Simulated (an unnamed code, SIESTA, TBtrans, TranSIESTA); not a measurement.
# Transport through C3 chain between two Re chains (relaxed at zero bias, lead layers held), part 4 of 5

A study of how the conductance of C3 chain between two Re chains (relaxed at zero bias, lead layers held) changes with the level of theory. The current runs along the third cell vector; the first and last atoms are layers of the leads.

SIESTA 5.4.2, the unnamed code, TranSIESTA 5.4.2 and TBtrans 5.4.2; PBE, numerical atomic orbitals (DZP), PseudoDojo norm-conserving files converted to PSML; other levels are named step by step (the session's first sound run).

So far, transmission at the Fermi level: step 3 (the same cell by plane waves, PBE) 2.00; step 6 (TBtrans, PBE PseudoDojo norm-conserving, case PBE, DZP) 1.99. Also open channels of the lead: step 6 6.00.

## Step 7: The junction at zero bias, case basis TZP, energy shift 0.002 Ry

This step: PBE, numerical atomic orbitals (TZP), PseudoDojo norm-conserving files converted to PSML; open system by non-equilibrium Green functions (TranSIESTA 5.4.2).

Changed here: basis TZP, energy shift 0.002 Ry. A smaller basis is cheaper as a rule and a larger one more complete; the conductance shows what that is worth. The electrode was run again at this level first.

Input file DEV.fdf:

```
SystemLabel DEV
NumberOfAtoms 15
NumberOfSpecies 2
%block ChemicalSpeciesLabel
  1 75 Re
  2 6 C
%endblock ChemicalSpeciesLabel
LatticeConstant 1.0 Ang
%block LatticeVectors
  9.000000 0.000000 0.000000
  0.000000 9.000000 0.000000
  0.000000 0.000000 30.733000
%endblock LatticeVectors
AtomicCoordinatesFormat Ang
%block AtomicCoordinatesAndAtomicSpecies
  4.500000 4.500000 1.125000 1
  4.500000 4.500000 3.375000 1
  4.500000 4.500000 5.625000 1
  4.500000 4.500000 7.875000 1
  4.500000 4.500000 10.083903 1
  4.500000 4.500000 12.218098 1
  4.500000 4.500000 14.071458 2
  4.500000 4.500000 15.366740 2
  4.500000 4.500000 16.661819 2
  4.500000 4.500000 18.515355 1
  4.500000 4.500000 20.649382 1
  4.500000 4.500000 22.858000 1
  4.500000 4.500000 25.108000 1
  4.500000 4.500000 27.358000 1
  4.500000 4.500000 29.608000 1
%endblock AtomicCoordinatesAndAtomicSpecies
XC.Functional GGA
XC.Authors PBE
PAO.BasisSize TZP
PAO.EnergyShift 0.002 Ry
PAO.SplitNorm 0.15
Mesh.Cutoff 300 Ry
ElectronicTemperature 300 K
Spin non-polarized
MaxSCFIterations 200
SCF.MustConverge true
SCF.DM.Tolerance 0.002
SCF.H.Tolerance 0.03 eV
TS.SCF.DM.Tolerance 0.0001
TS.SCF.H.Tolerance 2.205e-04 Ry
SCF.Mixer.Method Pulay
SCF.Mixer.Weight 0.1
SCF.Mixer.History 10
WriteMullikenPop 1
%block kgrid.MonkhorstPack
  1 0 0 0.0
  0 1 0 0.0
  0 0 5 0.0
%endblock kgrid.MonkhorstPack
%block TS.Elecs
  Left
  Right
%endblock TS.Elecs
%block TS.Elec.Left
  HS ELEC.TSHS
  DM-init bulk
  chemical-potential Left
  semi-inf-direction -A3
  electrode-position 1
  bulk true
  Eta 0.0001 eV
  Out-of-core true
  tbt.Out-of-core false
%endblock TS.Elec.Left
%block TS.Elec.Right
  HS ELEC.TSHS
  DM-init bulk
  chemical-potential Right
  semi-inf-direction +A3
  electrode-position end -1
  bulk true
  Eta 0.0001 eV
  Out-of-core true
  tbt.Out-of-core false
%endblock TS.Elec.Right
%block TS.ChemPots
  Left
  Right
%endblock TS.ChemPots
%block TS.ChemPot.Left
  mu V/2
  contour.eq
    begin
      C-Left
      T-Left
    end
%endblock TS.ChemPot.Left
%block TS.Contour.C-Left
  part circle
  from -110.0 eV + V/2 to -10 kT + V/2
  points 40
  method g-legendre
%endblock TS.Contour.C-Left
%block TS.Contour.T-Left
  part tail
  from prev to inf
  points 10
  method g-fermi
%endblock TS.Contour.T-Left
%block TS.ChemPot.Right
  mu -V/2
  contour.eq
    begin
      C-Right
      T-Right
    end
%endblock TS.ChemPot.Right
%block TS.Contour.C-Right
  part circle
  from -110.0 eV - V/2 to -10 kT - V/2
  points 40
  method g-legendre
%endblock TS.Contour.C-Right
%block TS.Contour.T-Right
  part tail
  from prev to inf
  points 10
  method g-fermi
%endblock TS.Contour.T-Right
TS.Elecs.Neglect.Principal true
TS.Contours.Eq.Pole 2.5 eV
%block TS.Contours.nEq
  neq
%endblock TS.Contours.nEq
%block TS.Contour.nEq.neq
  part line
  from -|V|/2 - 5 kT to |V|/2 + 5 kT
  delta 0.02 eV
  method mid-rule
%endblock TS.Contour.nEq.neq
SaveElectrostaticPotential true
DM.UseSaveDM true
SolutionMethod transiesta
TS.Voltage 0 eV
TS.SCF.dQ.Converge false
TS.Contours.nEq.Eta 0.005 eV
```

The run is started by

```bash
$ OMP_NUM_THREADS=1 mpirun -n 4 siesta DEV.fdf > long.scf0.out
```

Output:

```text
[...]
initatomlists: Number of atoms, orbitals, and projectors:     15   351   408
siesta: k-grid: Number of k-points = 3
ts: Voltage                                         =    0.0000 Volts
Attempting to read DM, EDM from TSDE file... Failed...
Attempting to read DM from file... Failed...
InitMesh: MESH = 96 x 96 x 324 = 2985984
[...]
iscf     Eharris(eV)        E_KS(eV)     FreeEng(eV)     dDmax    Ef(eV) dHmax(eV)
[...]
ts-scf:   12   -34794.353053   -34794.424648   -34794.424648  0.001327 -4.837376  0.010581
[...]
ts-q:    71.208    58.618     1.095    58.618     1.094  0.154E-01
ts-scf:   15   -34794.486400   -34794.486016   -34794.486016  0.000025 -4.837376  0.000951
[...]
SCF Convergence by DM+H criterion
max |DM_out - DM_in|         :     0.0000253746
max |H_out - H_in|      (eV) :     0.0009507461
     Q(TS) - Q(dev)          :     0.0153606388
SCF cycle converged after 15 iterations
Total charge                  [Q]  :    192.01536
Excess charge                [dQ]  :  1.53606E-02
siesta:         Total =  -28756.781472
siesta:         Fermi =      -4.837376
dhscf: Vacuum level (max, mean) =    0.307081    0.076666 eV
Job completed
```

The open region is not held to a fixed charge; it ends 0.015 electron over neutrality, which is small.

## Step 8: T(E) at 0 V, case basis TZP, energy shift 0.002 Ry

This step: PBE, numerical atomic orbitals (TZP), PseudoDojo norm-conserving files converted to PSML; open system by non-equilibrium Green functions (TBtrans 5.4.2).

Input file TBT.fdf:

```
TS.Voltage 0 eV
%block TBT.k
  1 0 0 0.0
  0 1 0 0.0
  0 0 1 0.0
%endblock TBT.k
%block TBT.Contour.line
  from -2.0125 eV to 2.0125 eV
  delta 0.025 eV
  method mid-rule
%endblock TBT.Contour.line
TBT.T.Bulk true
TBT.DOS.Gf true
TBT.T.Eig 3
TBT.Elecs.Eta 0.0001 eV
TBT.DOS.A true
TBT.Current.Orb true
%include DEV.fdf
```

The run is started by

```bash
$ OMP_NUM_THREADS=1 mpirun -n 4 tbtrans TBT.fdf > long.tbt0.out
```

Output:

```text
[set-up: chosen lines alone; mixer, timer, moment and ruler lines and repeats of a warning are left out throughout]
                           *  WELCOME TO TBtrans  *
reinit: Reading from file TBT.fdf
reinit: System Label: DEV
tbt: Number of transport k-points = 1
tbt: Electronic temperature (reference)             =  300.0000 K
tbt: No applied bias
tbt:           >> Electrodes <<
tbt: >> Left
tbt:   Chemical shift                               =    0.000000 eV
tbt:   Electronic temperature                       =  300.000000 K
[...]
tbt:   Electronic temperature                       =  300.000000 K
tbt:   Electrode self-energy imaginary Eta          =  0.1000E-03 eV
ts:              >> TBtrans contour <<
 Left principal cell is perfect!
 Right principal cell is perfect!
Region (7): [A]-device
  [ 5 -- 11 ]
  [ 1 -- 4 ]
  [ 5 -- 9 ]
  [ 12 -- 15 ]
  [ 7 -- 11 ]
Region (2): [TRI] device region
tbt: Estimated file size of DEV.TBT.nc: 11.334 MB
[...]
Currents (ensure entire Fermi function window):
Left -> Right, V [V] / I [A]:  0.00000     V /  0.00000     A
Left -> Right, V [V] / P [W]:  0.00000     V /  0.00000     W
```

One spin. Table of transmission by energy, zero at the Fermi level:

| energy (eV) | transmission |
| --- | --- |
| -2.000 | 1.06 |
| -1.900 | 1.10 |
| -1.800 | 1.15 |
| -1.700 | 1.21 |
| -1.600 | 1.27 |
| -1.500 | 1.34 |
| -1.400 | 1.41 |
| -1.300 | 1.49 |
| -1.200 | 1.56 |
| -1.100 | 1.64 |
| -1.000 | 1.71 |
| -0.900 | 1.78 |
| -0.800 | 1.84 |
| -0.700 | 1.90 |
| -0.600 | 1.94 |
| -0.500 | 1.98 |
| -0.400 | 2.00 |
| -0.300 | 2.01 |
| -0.225 | 2.01 |
| -0.200 | 2.01 |
| -0.100 | 2.01 |
| 0.000 | 1.99 |
| 0.100 | 1.97 |
| 0.200 | 1.93 |
| 0.300 | 1.90 |
| 0.400 | 1.86 |
| 0.500 | 1.81 |
| 0.600 | 1.77 |
| 0.700 | 1.72 |
| 0.800 | 1.67 |
| 0.900 | 1.62 |
| 1.000 | 1.57 |
| 1.100 | 1.52 |
| 1.200 | 1.48 |
| 1.300 | 1.43 |
| 1.400 | 1.38 |
| 1.500 | 1.34 |
| 1.600 | 1.29 |
| 1.700 | 1.24 |
| 1.800 | 1.18 |
| 1.900 | 1.11 |
| 2.000 | 1.02 |

The conductance is 1.99 G0, within 0.5 % of that of the case PBE, DZP. The largest eigenchannels at the Fermi level pass 0.99 and 0.99. By hand: Mott's formula S = −(π²k²T/3e) d ln T/dE has the factor 7.33 µV/K × eV at 300 K; T(−0.05 eV) = 2.000 and T(+0.05 eV) = 1.979 give a slope of -0.104 per eV and S ≈ 0.760 µV/K, against 0.755 from the full integral.

## Step 9: Self-consistent junction, 0 V, case periodic cell

This step: PBE, numerical atomic orbitals (DZP), PseudoDojo norm-conserving files converted to PSML; periodic run of the junction (SIESTA 5.4.2).

Changed here: periodic cell. A periodic run needs no contour and no self-energies in its cycle; at zero bias it agrees with the open one where the leads screen well.

DEV.fdf: that of step 7 with these lines changed.

```diff
@@ -33,4 +33,4 @@
 XC.Authors PBE
-PAO.BasisSize TZP
-PAO.EnergyShift 0.002 Ry
+PAO.BasisSize DZP
+PAO.EnergyShift 0.01 Ry
 PAO.SplitNorm 0.15
@@ -41,6 +41,4 @@
 SCF.MustConverge true
-SCF.DM.Tolerance 0.002
-SCF.H.Tolerance 0.03 eV
-TS.SCF.DM.Tolerance 0.0001
-TS.SCF.H.Tolerance 2.205e-04 Ry
+SCF.DM.Tolerance 0.0001
+SCF.H.Tolerance 0.001 eV
 SCF.Mixer.Method Pulay
@@ -137,5 +135,3 @@
 DM.UseSaveDM true
-SolutionMethod transiesta
-TS.Voltage 0 eV
-TS.SCF.dQ.Converge false
-TS.Contours.nEq.Eta 0.005 eV
+SolutionMethod diagon
+TS.HS.Save true
```

The run is started by

```bash
$ OMP_NUM_THREADS=1 mpirun -n 4 siesta DEV.fdf > periodic.scf0.out
```

Output:

```text
[...]
initatomlists: Number of atoms, orbitals, and projectors:     15   267   408
siesta: k-grid: Number of k-points = 3
Attempting to read DM from file... Failed...
InitMesh: MESH = 96 x 96 x 324 = 2985984
[...]
iscf     Eharris(eV)        E_KS(eV)     FreeEng(eV)     dDmax    Ef(eV) dHmax(eV)
[...]
scf:   26   -28739.182879   -28739.182907   -28739.263220  0.000181 -3.920477  0.003150
   scf:   27   -28739.182894   -28739.182901   -28739.263221  0.000128 -3.920490  0.002361
   scf:   28   -28739.182909   -28739.182905   -28739.263221  0.000066 -3.920529  0.001040
   scf:   29   -28739.182872   -28739.182889   -28739.263222  0.000076 -3.920490  0.000774
[...]
SCF Convergence by DM+H criterion
max |DM_out - DM_in|         :     0.0000761293
max |H_out - H_in|      (eV) :     0.0007736519
SCF cycle converged after 29 iterations
siesta:         Total =  -28739.182889
siesta:         Fermi =      -3.920490
dhscf: Vacuum level (max, mean) =    0.571585    0.132763 eV
Job completed
```

Counted from each run's Fermi level, the end layer's on-site energies lie 0.067 eV from those of the bulk electrode, a step that scatters a little.

## Step 10: Transmission at zero bias, case periodic cell

This step: PBE, numerical atomic orbitals (DZP), PseudoDojo norm-conserving files converted to PSML; Hamiltonian of the periodic cell between leads' self-energies (TBtrans 5.4.2).

TBT.fdf: that of step 8 with these lines changed.

```diff
@@ -1,2 +1,3 @@
 TS.Voltage 0 eV
+TBT.HS DEV.TSHS
 %block TBT.k
```

The run is started by

```bash
$ OMP_NUM_THREADS=1 mpirun -n 4 tbtrans TBT.fdf > periodic.tbt0.out
```

Output:

```text
[set-up: chosen lines alone; mixer, timer, moment and ruler lines and repeats of a warning are left out throughout]
                           *  WELCOME TO TBtrans  *
reinit: Reading from file TBT.fdf
reinit: System Label: DEV
tbt: Number of transport k-points = 1
tbt: Electronic temperature (reference)             =  300.0000 K
tbt: No applied bias
tbt:           >> Electrodes <<
tbt: >> Left
tbt:   Chemical shift                               =    0.000000 eV
tbt:   Electronic temperature                       =  300.000000 K
[...]
tbt:   Chemical shift                               =    0.000000 eV
tbt:   Electronic temperature                       =  300.000000 K
tbt:   Electrode self-energy imaginary Eta          =  0.1000E-03 eV
ts:              >> TBtrans contour <<
 Left principal cell is perfect!
 Right principal cell is perfect!
Region (7): [A]-device
  [ 5 -- 11 ]
  [ 1 -- 4 ]
  [ 5 -- 8 ]
  [ 12 -- 15 ]
  [ 8 -- 11 ]
Region (3): [TRI] device region
tbt: Estimated file size of DEV.TBT.nc: 6.093 MB
[...]
Currents (ensure entire Fermi function window):
Left -> Right, V [V] / I [A]:  0.00000     V /  0.00000     A
Left -> Right, V [V] / P [W]:  0.00000     V /  0.00000     W
```

One spin. Table of transmission by energy, zero at the Fermi level:

| energy (eV) | transmission |
| --- | --- |
| -2.000 | 1.12 |
| -1.900 | 1.19 |
| -1.800 | 1.26 |
| -1.700 | 1.34 |
| -1.600 | 1.42 |
| -1.500 | 1.50 |
| -1.400 | 1.58 |
| -1.300 | 1.66 |
| -1.200 | 1.73 |
| -1.100 | 1.79 |
| -1.000 | 1.85 |
| -0.900 | 1.89 |
| -0.800 | 1.93 |
| -0.700 | 1.96 |
| -0.600 | 1.99 |
| -0.500 | 2.00 |
| -0.400 | 2.01 |
| -0.325 | 2.01 |
| -0.300 | 2.01 |
| -0.200 | 2.01 |
| -0.100 | 2.00 |
| 0.000 | 1.98 |
| 0.100 | 1.96 |
| 0.200 | 1.94 |
| 0.300 | 1.91 |
| 0.400 | 1.87 |
| 0.500 | 1.84 |
| 0.600 | 1.80 |
| 0.700 | 1.75 |
| 0.800 | 1.71 |
| 0.900 | 1.66 |
| 1.000 | 1.61 |
| 1.100 | 1.56 |
| 1.200 | 1.51 |
| 1.300 | 1.46 |
| 1.400 | 1.42 |
| 1.500 | 1.37 |
| 1.600 | 1.32 |
| 1.700 | 1.27 |
| 1.800 | 1.22 |
| 1.900 | 1.17 |
| 2.000 | 1.11 |

The conductance is 1.98 G0, within 0.5 % of that of the case PBE, DZP. The largest eigenchannels at the Fermi level pass 0.99 and 0.99.

## Step 11: Self-consistent junction, 0 V, case basis SZP

This step: PBE, numerical atomic orbitals (SZP), PseudoDojo norm-conserving files converted to PSML; open system by non-equilibrium Green functions (TranSIESTA 5.4.2).

Changed here: basis SZP. A smaller basis is cheaper as a rule and a larger one more complete; the conductance shows what that is worth. The electrode was run again at this level first.

DEV.fdf: that of step 9 with these lines changed.

```diff
@@ -33,3 +33,3 @@
 XC.Authors PBE
-PAO.BasisSize DZP
+PAO.BasisSize SZP
 PAO.EnergyShift 0.01 Ry
@@ -41,4 +41,6 @@
 SCF.MustConverge true
-SCF.DM.Tolerance 0.0001
-SCF.H.Tolerance 0.001 eV
+SCF.DM.Tolerance 0.002
+SCF.H.Tolerance 0.03 eV
+TS.SCF.DM.Tolerance 0.0001
+TS.SCF.H.Tolerance 2.205e-04 Ry
 SCF.Mixer.Method Pulay
@@ -135,3 +137,5 @@
 DM.UseSaveDM true
-SolutionMethod diagon
-TS.HS.Save true
+SolutionMethod transiesta
+TS.Voltage 0 eV
+TS.SCF.dQ.Converge false
+TS.Contours.nEq.Eta 0.005 eV
```

The run is started by

```bash
$ OMP_NUM_THREADS=1 mpirun -n 4 siesta DEV.fdf > szp.scf0.out
```

Output:

```text
[...]
initatomlists: Number of atoms, orbitals, and projectors:     15   183   408
siesta: k-grid: Number of k-points = 3
ts: Voltage                                         =    0.0000 Volts
Attempting to read DM, EDM from TSDE file... Failed...
Attempting to read DM from file... Failed...
InitMesh: MESH = 96 x 96 x 324 = 2985984
[...]
iscf     Eharris(eV)        E_KS(eV)     FreeEng(eV)     dDmax    Ef(eV) dHmax(eV)
[...]
ts-scf:   11   -34856.344653   -34856.045503   -34856.045503  0.008479 -2.875318  0.105347
[...]
ts-q:    70.971    58.939     1.081    58.939     1.081  0.726E-01
ts-scf:   14   -34855.945903   -34855.948636   -34855.948636  0.000037 -2.875318  0.000637
[...]
SCF Convergence by DM+H criterion
max |DM_out - DM_in|         :     0.0000371826
max |H_out - H_in|      (eV) :     0.0006374933
     Q(TS) - Q(dev)          :     0.0726020691
SCF cycle converged after 14 iterations
Total charge                  [Q]  :    192.07260
Excess charge                [dQ]  :  7.26021E-02
siesta:         Total =  -28729.874576
siesta:         Fermi =      -2.875318
dhscf: Vacuum level (max, mean) =    1.686978    0.360166 eV
Job completed
```

The open region is not held to a fixed charge; it ends 0.073 electron over neutrality, which can shift levels. The largest force on an atom between the electrode layers and over 3 Å from them is 1.4 eV/Å.

## Step 12: Transmission at zero bias, case basis SZP

This step: PBE, numerical atomic orbitals (SZP), PseudoDojo norm-conserving files converted to PSML; open system by non-equilibrium Green functions (TBtrans 5.4.2).

TBT.fdf: that of step 10 with these lines changed.

```diff
@@ -1,3 +1,2 @@
 TS.Voltage 0 eV
-TBT.HS DEV.TSHS
 %block TBT.k
```

The run is started by

```bash
$ OMP_NUM_THREADS=1 mpirun -n 4 tbtrans TBT.fdf > szp.tbt0.out
```

Output:

```text
[set-up: chosen lines alone; mixer, timer, moment and ruler lines and repeats of a warning are left out throughout]
                           *  WELCOME TO TBtrans  *
reinit: Reading from file TBT.fdf
reinit: System Label: DEV
tbt: Number of transport k-points = 1
tbt: Electronic temperature (reference)             =  300.0000 K
tbt: No applied bias
tbt:           >> Electrodes <<
tbt: >> Left
tbt:   Chemical shift                               =    0.000000 eV
tbt:   Electronic temperature                       =  300.000000 K
[...]
tbt:   Electronic temperature                       =  300.000000 K
tbt:   Electrode self-energy imaginary Eta          =  0.1000E-03 eV
ts:              >> TBtrans contour <<
 Left principal cell is perfect!
 Right principal cell is perfect!
Region (7): [A]-device
  [ 5 -- 11 ]
  [ 1 -- 4 ]
  [ 5 -- 8 ]
  [ 12 -- 15 ]
  [ 8 -- 11 ]
Region (3): [TRI] device region
tbt: Estimated file size of DEV.TBT.nc: 3.090 MB
[...]
Currents (ensure entire Fermi function window):
Left -> Right, V [V] / I [A]:  0.00000     V /  0.00000     A
Left -> Right, V [V] / P [W]:  0.00000     V /  0.00000     W
```

Hardware: 4 MPI ranks.

One spin. Transmission against energy, zero at the Fermi level:

| energy (eV) | transmission |
| --- | --- |
| -2.000 | 1.10 |
| -1.800 | 1.22 |
| -1.600 | 1.37 |
| -1.400 | 1.53 |
| -1.200 | 1.69 |
| -1.000 | 1.83 |
| -0.800 | 1.94 |
| -0.600 | 2.00 |
| -0.425 | 2.01 |
| -0.400 | 2.01 |
| -0.200 | 1.99 |
| 0.000 | 1.93 |
| 0.200 | 1.86 |
| 0.400 | 1.77 |
| 0.600 | 1.68 |
| 0.800 | 1.59 |
| 1.000 | 1.50 |
| 1.200 | 1.41 |
| 1.400 | 1.32 |
| 1.600 | 1.19 |
| 1.800 | 0.963 |
| 2.000 | 0.310 |

The conductance is 1.93 G0, 2.7 % under that of the case PBE, DZP. The largest eigenchannels at the Fermi level pass 0.96 and 0.96.

## Step 13: Self-consistent junction, 0 V, case functional LDA

This step: LDA, numerical atomic orbitals (DZP), PseudoDojo norm-conserving files converted to PSML; open system by non-equilibrium Green functions (TranSIESTA 5.4.2).

Changed here: functional LDA. The functional moves the levels of the channel against the Fermi level. The electrode was run again at this level first.

DEV.fdf: that of step 11 with these lines changed.

```diff
@@ -31,5 +31,5 @@
 %endblock AtomicCoordinatesAndAtomicSpecies
-XC.Functional GGA
-XC.Authors PBE
-PAO.BasisSize SZP
+XC.Functional LDA
+XC.Authors PW92
+PAO.BasisSize DZP
 PAO.EnergyShift 0.01 Ry
```

The run is started by

```bash
$ OMP_NUM_THREADS=1 mpirun -n 4 siesta DEV.fdf > lda.scf0.out
```

Output:

```text
[...]
initatomlists: Number of atoms, orbitals, and projectors:     15   267   408
siesta: k-grid: Number of k-points = 3
ts: Voltage                                         =    0.0000 Volts
Attempting to read DM, EDM from TSDE file... Failed...
Attempting to read DM from file... Failed...
InitMesh: MESH = 96 x 96 x 324 = 2985984
[...]
iscf     Eharris(eV)        E_KS(eV)     FreeEng(eV)     dDmax    Ef(eV) dHmax(eV)
[...]
ts-scf:   11   -34757.291566   -34757.228234   -34757.228234  0.004241 -4.152076  0.228283
[...]
ts-q:    71.037    58.669     1.163    58.669     1.162  0.310E-01
ts-scf:   14   -34757.096076   -34757.093747   -34757.093747  0.000039 -4.152076  0.002011
[...]
SCF Convergence by DM+H criterion
max |DM_out - DM_in|         :     0.0000391796
max |H_out - H_in|      (eV) :     0.0020112455
     Q(TS) - Q(dev)          :     0.0310287359
SCF cycle converged after 14 iterations
Total charge                  [Q]  :    192.03103
Excess charge                [dQ]  :  3.10287E-02
siesta:         Total =  -28758.384221
siesta:         Fermi =      -4.152076
dhscf: Vacuum level (max, mean) =    0.593246    0.156785 eV
Job completed
```

The open region is not held to a fixed charge; it ends 0.031 electron over neutrality, which can shift levels. The largest force on an atom between the electrode layers and over 3 Å from them is 0.57 eV/Å.

(Part 4 of 5 ends here.)

[Logs are printed without paths, hosts, clocks, repeated set-up lines and the standing remarks that a program may print on its own settings, such as how far it seeks lower states.]

[Hosts, paths, dates, database ids (printed as entryN), source tags and the programs' standing remarks are cut or masked in the printed files.]

[The hand estimate by Mott's formula is printed only where it lies within 25 % of the full integral.]
